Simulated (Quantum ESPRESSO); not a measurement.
# 1T-BiTeI, 1 layer: a series in biaxial strain, part 2 of 7

Aim: how the results for 1T-BiTeI, 1 layer change with biaxial strain.

Quantum ESPRESSO 7.5; plane-wave DFT, PBE, GBRV ultrasoft pseudopotentials.

So far. Step 2 (Variable-cell relaxation of the reference):  The last row is no step: it is a fresh SCF in the final cell with a new plane-wave basis, -0 meV from the row before.

## 3. Relaxing the ions, -4 %

m0.relax.in

```
&control
  prefix = 'm0.relax'
  outdir = './out'
  pseudo_dir = './pseudo'
  nstep = 40
  forc_conv_thr = 0.0003
  calculation = 'relax'
  tstress = .true.
/
&system
  ibrav = 0
  nat = 3
  ntyp = 3
  ecutwfc = 50
  ecutrho = 250
  occupations = 'smearing'
  smearing = 'fd'
  degauss = 0.002
/
&electrons
  conv_thr = 1e-09
  mixing_beta = 0.4
  electron_maxstep = 120
  mixing_mode = 'plain'
/
&ions
/
ATOMIC_SPECIES
  I   126.9045  i_pbe_v1.uspp.F.UPF
  Bi  208.9804  bi_pbe_v1.uspp.F.UPF
  Te  127.6000  te_pbe_v1.uspp.F.UPF
CELL_PARAMETERS angstrom
  4.24377064032000 0.00000000000000 0.00000000000000
  -2.12188532064000 3.67521318240000 0.00000000000000
  0.00000000000000 0.00000000000000 18.22564813900000
ATOMIC_POSITIONS crystal
  I   0.666666666700 0.333333333300 0.394419875900
  Bi  0.000000000000 0.000000000000 0.507959079600
  Te  0.333333333300 0.666666666700 0.601584607600
K_POINTS automatic
  12 12 1 0 0 0
```

The run is started by

```sh
$ OMP_NUM_THREADS=1 mpirun -n 4 pw.x -nk 4 -in m0.relax.in > m0.relax.out
```

What it wrote:

```text
[banner, memory and clock lines left out]
Program PWSCF v.7.5 starts
[citation notice left out]

[...]
Message from routine setup:
[...]
bravais-lattice index     =            0
     lattice parameter (alat)  =       8.0196  a.u.
     unit-cell volume          =    1918.2889 (a.u.)^3
     number of atoms/cell      =            3
     number of atomic types    =            3
     number of electrons       =        28.00
     number of Kohn-Sham states=           18
     kinetic-energy cutoff     =      50.0000  Ry
     charge density cutoff     =     250.0000  Ry
     scf convergence threshold =      1.0E-09
     mixing beta               =       0.4000
     number of iterations used =            8  plain     mixing
     energy convergence thresh.=      1.0E-04
     force convergence thresh. =      3.0E-04
     Exchange-correlation= SLA  PW   PBE  PBE
                           (   1   4   3   4   0   0   0)
     nstep                     =           40

[...]
PseudoPot. # 1 for I  read from file:
     ./pseudo/i_pbe_v1.uspp.F.UPF
     Pseudo is Ultrasoft + core correction, Zval =  7.0
     Generated by new atomic code, or converted to UPF format
     Using radial grid of  893 points,  6 beta functions with:
                l(1) =   0
                l(2) =   0
                l(3) =   1
                l(4) =   1
                l(5) =   2
                l(6) =   2
     Q(r) pseudized with  8 coefficients,  rinner =    1.500   1.500   1.500
                                                       1.500   1.500

     PseudoPot. # 2 for Bi read from file:
     ./pseudo/bi_pbe_v1.uspp.F.UPF
     Pseudo is Ultrasoft + core correction, Zval = 15.0
     Generated by new atomic code, or converted to UPF format
     Using radial grid of  899 points,  6 beta functions with:
                l(1) =   0
                l(2) =   0
                l(3) =   1
                l(4) =   1
                l(5) =   2
                l(6) =   2
     Q(r) pseudized with  6 coefficients,  rinner =    1.000   1.000   1.000
                                                       1.000   1.000

     PseudoPot. # 3 for Te read from file:
     ./pseudo/te_pbe_v1.uspp.F.UPF
     Pseudo is Ultrasoft + core correction, Zval =  6.0
     Generated by new atomic code, or converted to UPF format
     Using radial grid of  891 points,  5 beta functions with:
                l(1) =   0
                l(2) =   0
                l(3) =   1
                l(4) =   1
                l(5) =   2
     Q(r) pseudized with  6 coefficients,  rinner =    1.800   1.800   1.800
                                                       1.800   1.800

     atomic species   valence    mass     pseudopotential
     I                 7.00   126.90450     I ( 1.00)
     Bi               15.00   208.98040     Bi( 1.00)
     Te                6.00   127.60000     Te( 1.00)

      6 Sym. Ops. (no inversion) found

[...]
number of k points=    19  Fermi-Dirac smearing, width (Ry)=  0.0020
[...]
Dense  grid:   127991 G-vectors     FFT dimensions: (  45,  45, 180)

     Smooth grid:    91439 G-vectors     FFT dimensions: (  40,  40, 160)

     Check: negative core charge=   -0.000001

     Initial potential from superposition of free atoms

     starting charge      26.9996, renormalised to      28.0000

     negative rho (up, down):  4.092E-02 0.000E+00
     Starting wfcs are   17 randomized atomic wfcs +    1 random wfcs

     per-process dynamical memory:   101.4 Mb

     Self-consistent Calculation

     iteration #  1     ecut=    50.00 Ry     beta= 0.40
     Davidson diagonalization with overlap
     ethr =  1.00E-02,  avg # of iterations =  5.8

     negative rho (up, down):  3.910E-02 0.000E+00

     total energy              =    -277.41674656 Ry
     estimated scf accuracy    <       0.36132896 Ry

     iteration #  2     ecut=    50.00 Ry     beta= 0.40
[...]
negative rho (up, down):  3.933E-02 0.000E+00

[...]
total energy              =    -277.39478937 Ry
     estimated scf accuracy    <       0.67515883 Ry

     iteration #  3     ecut=    50.00 Ry     beta= 0.40
[...]
negative rho (up, down):  3.933E-02 0.000E+00

[...]
total energy              =    -277.48788183 Ry
     estimated scf accuracy    <       0.08449823 Ry

     iteration #  4     ecut=    50.00 Ry     beta= 0.40
[...]
negative rho (up, down):  3.936E-02 0.000E+00

[...]
total energy              =    -277.49738394 Ry
     estimated scf accuracy    <       0.00381204 Ry

     iteration #  5     ecut=    50.00 Ry     beta= 0.40
[...]
c_bands:  1 eigenvalues not converged
[...]
negative rho (up, down):  3.951E-02 0.000E+00

[...]
total energy              =    -277.49795751 Ry
     estimated scf accuracy    <       0.00060090 Ry

     iteration #  6     ecut=    50.00 Ry     beta= 0.40
[...]
negative rho (up, down):  3.952E-02 0.000E+00

[...]
total energy              =    -277.49799402 Ry
     estimated scf accuracy    <       0.00026414 Ry

[...]
iteration #  9     ecut=    50.00 Ry     beta= 0.40
[...]
negative rho (up, down):  3.951E-02 0.000E+00

[...]
total energy              =    -277.49803686 Ry
     estimated scf accuracy    <       0.00000012 Ry

     iteration # 10     ecut=    50.00 Ry     beta= 0.40
[...]
negative rho (up, down):  3.951E-02 0.000E+00

[...]
total energy              =    -277.49803694 Ry
     estimated scf accuracy    <       0.00000005 Ry

     iteration # 11     ecut=    50.00 Ry     beta= 0.40
[...]
negative rho (up, down):  3.951E-02 0.000E+00

[...]
total energy              =    -277.49803694 Ry
     estimated scf accuracy    <          8.0E-09 Ry

     iteration # 12     ecut=    50.00 Ry     beta= 0.40
[...]
negative rho (up, down):  3.951E-02 0.000E+00

[...]
End of self-consistent calculation

          k = 0.0000 0.0000 0.0000 ( 11399 PWs)   bands (ev):

   -23.7913 -23.7913 -23.7781 -23.7730 -23.7730 -14.2462 -12.7584  -9.2876
[...]
Forces acting on atoms (cartesian axes, Ry/au):

     atom    1 type  1   force =     0.00000000    0.00000000   -0.01522786
     atom    2 type  2   force =     0.00000000   -0.00000000   -0.00935264
     atom    3 type  3   force =     0.00000000    0.00000000    0.02458050

     Total force =     0.030390     Total SCF correction =     0.000064

     Computing stress (Cartesian axis) and pressure

     negative rho (up, down):  3.951E-02 0.000E+00
          total   stress  (Ry/bohr**3)                   (kbar)     P=       13.62
   0.00010269   0.00000000   0.00000000           15.11        0.00        0.00
   0.00000000   0.00010269   0.00000000            0.00       15.11        0.00
   0.00000000   0.00000000   0.00007247            0.00        0.00       10.66

     BFGS Geometry Optimization
     Energy error            =      9.2E-04 Ry
     Gradient error          =      2.5E-02 Ry/Bohr

     number of scf cycles    =   1
     number of bfgs steps    =   0

     energy             new  =    -277.4980369445 Ry

     new trust radius        =       0.0245805038 bohr
     new conv_thr            =       0.0000000010 Ry

ATOMIC_POSITIONS (crystal)
I                0.6666666667        0.3333333333        0.3939777388
Bi              -0.0000000000       -0.0000000000        0.5076875279
Te               0.3333333333        0.6666666667        0.6022982965

[...]
NEW-OLD atomic charge density approx. for the potential

     Check: negative core charge=   -0.000001

     negative rho (up, down):  4.012E-02 0.000E+00

     per-process dynamical memory:   110.4 Mb

[...]
!    total energy              =    -277.49887202 Ry
[...]
Total force =     0.024793     Total SCF correction =     0.000057
[...]
number of bfgs steps    =   1
[...]
energy             new  =    -277.4988720160 Ry
[...]
WARNING: bfgs curvature condition failed, Theta= 0.989
     new trust radius        =       0.0270385542 bohr
[...]
!    total energy              =    -277.49962426 Ry
[...]
Total force =     0.019455     Total SCF correction =     0.000010
[...]
number of bfgs steps    =   2
[...]
energy             new  =    -277.4996242571 Ry
[...]
new trust radius        =       0.0405578313 bohr
[...]
!    total energy              =    -277.50045331 Ry
[...]
Total force =     0.012966     Total SCF correction =     0.000006
[...]
number of bfgs steps    =   3
[...]
energy             new  =    -277.5004533149 Ry
[...]
new trust radius        =       0.0608367469 bohr
[...]
!    total energy              =    -277.50104633 Ry
[...]
Total force =     0.008688     Total SCF correction =     0.000023
[...]
number of bfgs steps    =   4
[...]
energy             new  =    -277.5010463280 Ry
[...]
new trust radius        =       0.0159152750 bohr
[...]
!    total energy              =    -277.50112460 Ry
[...]
Total force =     0.006923     Total SCF correction =     0.000017
[...]
number of bfgs steps    =   5
[...]
energy             new  =    -277.5011245980 Ry
[...]
new trust radius        =       0.0175068025 bohr
[...]
!    total energy              =    -277.50119589 Ry
[...]
Total force =     0.002654     Total SCF correction =     0.000001
[...]
number of bfgs steps    =   6
[...]
energy             new  =    -277.5011958941 Ry
[...]
new trust radius        =       0.0054609926 bohr
[...]
!    total energy              =    -277.50120605 Ry
[...]
Total force =     0.000493     Total SCF correction =     0.000005
[...]
number of bfgs steps    =   7
[...]
energy             new  =    -277.5012060524 Ry
[...]
new trust radius        =       0.0018463205 bohr
[...]
Self-consistent Calculation

     iteration #  1     ecut=    50.00 Ry     beta= 0.40
     Davidson diagonalization with overlap
     ethr =  1.00E-06,  avg # of iterations =  2.0

     Threshold (ethr) on eigenvalues was too large:
     Diagonalizing with lowered threshold

     Davidson diagonalization with overlap
     ethr =  1.04E-09,  avg # of iterations =  4.8

     negative rho (up, down):  3.945E-02 0.000E+00

     total energy              =    -277.50120653 Ry
     estimated scf accuracy    <       0.00000020 Ry

[...]
iteration #  7     ecut=    50.00 Ry     beta= 0.40
[...]
negative rho (up, down):  3.945E-02 0.000E+00

[...]
End of self-consistent calculation

          k = 0.0000 0.0000 0.0000 ( 11399 PWs)   bands (ev):

   -23.8300 -23.8300 -23.8145 -23.8090 -23.8090 -14.0182 -12.6761  -9.4803
    -3.2739  -2.0951  -2.0951  -1.7257  -1.4894  -1.4894   0.6027   1.1205
     1.1205   3.5584

          k = 0.0000 0.0962 0.0000 ( 11375 PWs)   bands (ev):

   -23.8303 -23.8286 -23.8138 -23.8098 -23.8092 -13.9636 -12.6424  -9.5151
    -3.3070  -2.6125  -2.2297  -1.9231  -1.5113  -1.3101   0.8339   1.1768
     1.2305   3.6736

[...]
the Fermi energy is    -0.5797 ev

!    total energy              =    -277.50120661 Ry
     estimated scf accuracy    <          2.8E-12 Ry
     smearing contrib. (-TS)   =      -0.00000000 Ry
     internal energy E=F+TS    =    -277.50120661 Ry

     The total energy is F=E-TS. E is the sum of the following terms:
     one-electron contribution =    -588.57516790 Ry
     hartree contribution      =     300.85899394 Ry
     xc contribution           =    -127.43094426 Ry
     ewald contribution        =     137.64591161 Ry

     convergence has been achieved in   7 iterations

     negative rho (up, down):  3.945E-02 0.000E+00

     Forces acting on atoms (cartesian axes, Ry/au):

     atom    1 type  1   force =     0.00000000    0.00000000    0.00004137
     atom    2 type  2   force =     0.00000000   -0.00000000   -0.00000830
     atom    3 type  3   force =     0.00000000    0.00000000   -0.00003307

     Total force =     0.000054     Total SCF correction =     0.000002

     Computing stress (Cartesian axis) and pressure

     negative rho (up, down):  3.945E-02 0.000E+00
          total   stress  (Ry/bohr**3)                   (kbar)     P=        5.90
   0.00006023   0.00000000   0.00000000            8.86        0.00        0.00
   0.00000000   0.00006023  -0.00000000            0.00        8.86       -0.00
   0.00000000  -0.00000000  -0.00000022            0.00       -0.00       -0.03

     Energy error            =      5.6E-07 Ry
     Gradient error          =      4.1E-05 Ry/Bohr

     bfgs converged in   9 scf cycles and   8 bfgs steps
     (criteria: energy <  1.0E-04 Ry, force <  3.0E-04 Ry/Bohr)

     End of BFGS Geometry Optimization

     Final energy             =    -277.5012066126 Ry

     File ./out/m0.relax.bfgs deleted, as requested
Begin final coordinates

ATOMIC_POSITIONS (crystal)
I                0.6666666667        0.3333333333        0.3897340590
Bi               0.0000000000        0.0000000000        0.5079313777
Te               0.3333333333        0.6666666667        0.6062981264
End final coordinates

[...]
```

Elapsed: 4.3 min, on 4 MPI ranks of Arm Neoverse V1, shared host; peak memory 0.89 GiB.

Step by step:

| step | energy less that of the first step (eV) | largest force (eV/Å) |
| --- | --- | --- |
| 1 | 0.0000 | 0.6320 |
| 2 | -0.0114 | 0.5017 |
| 3 | -0.0216 | 0.3694 |
| 4 | -0.0329 | 0.2641 |
| 5 | -0.0409 | 0.1768 |
| 6 | -0.0420 | 0.1452 |
| 7 | -0.0430 | 0.0533 |
| 8 | -0.0431 | 0.0099 |
| 9 | -0.0431 | 0.0011 |

The atoms that moved most (Å):

```
atom     dx     dy      dz  length
 Te3  0.000  0.000   0.086   0.086
  I1  0.000  0.000  -0.085   0.085
```

Final coordinates:

```
I Bi Te
1.0
     4.24377    0.00000    0.00000
    -2.12189    3.67521    0.00000
     0.00000    0.00000   18.22565
I Bi Te
1 1 1
Direct
  0.66667 0.33333 0.38973
  0.00000 0.00000 0.50793
  0.33333 0.66667 0.60630
```

The relaxation lowers the energy by 14 meV an atom.

This step gave:

| Property | Result |
| --- | --- |
| free energy | -3775.5963 eV |
| Fermi energy | -0.5797 eV |

[end of part 2 of 7]

[Logs are printed without paths, hosts, clocks, repeated set-up lines and the standing remarks that a program may print on its own settings, such as how far it seeks lower states.]

[Hosts, paths, dates, database ids (printed as entryN), source tags and the programs' standing remarks are cut or masked in the printed files.]

[Maps of the electrostatic potential energy from the unnamed code leave out the sawtooth potential of an applied field or a dipole correction, so their vacuum need not be flat; planar profiles and work functions include it.]
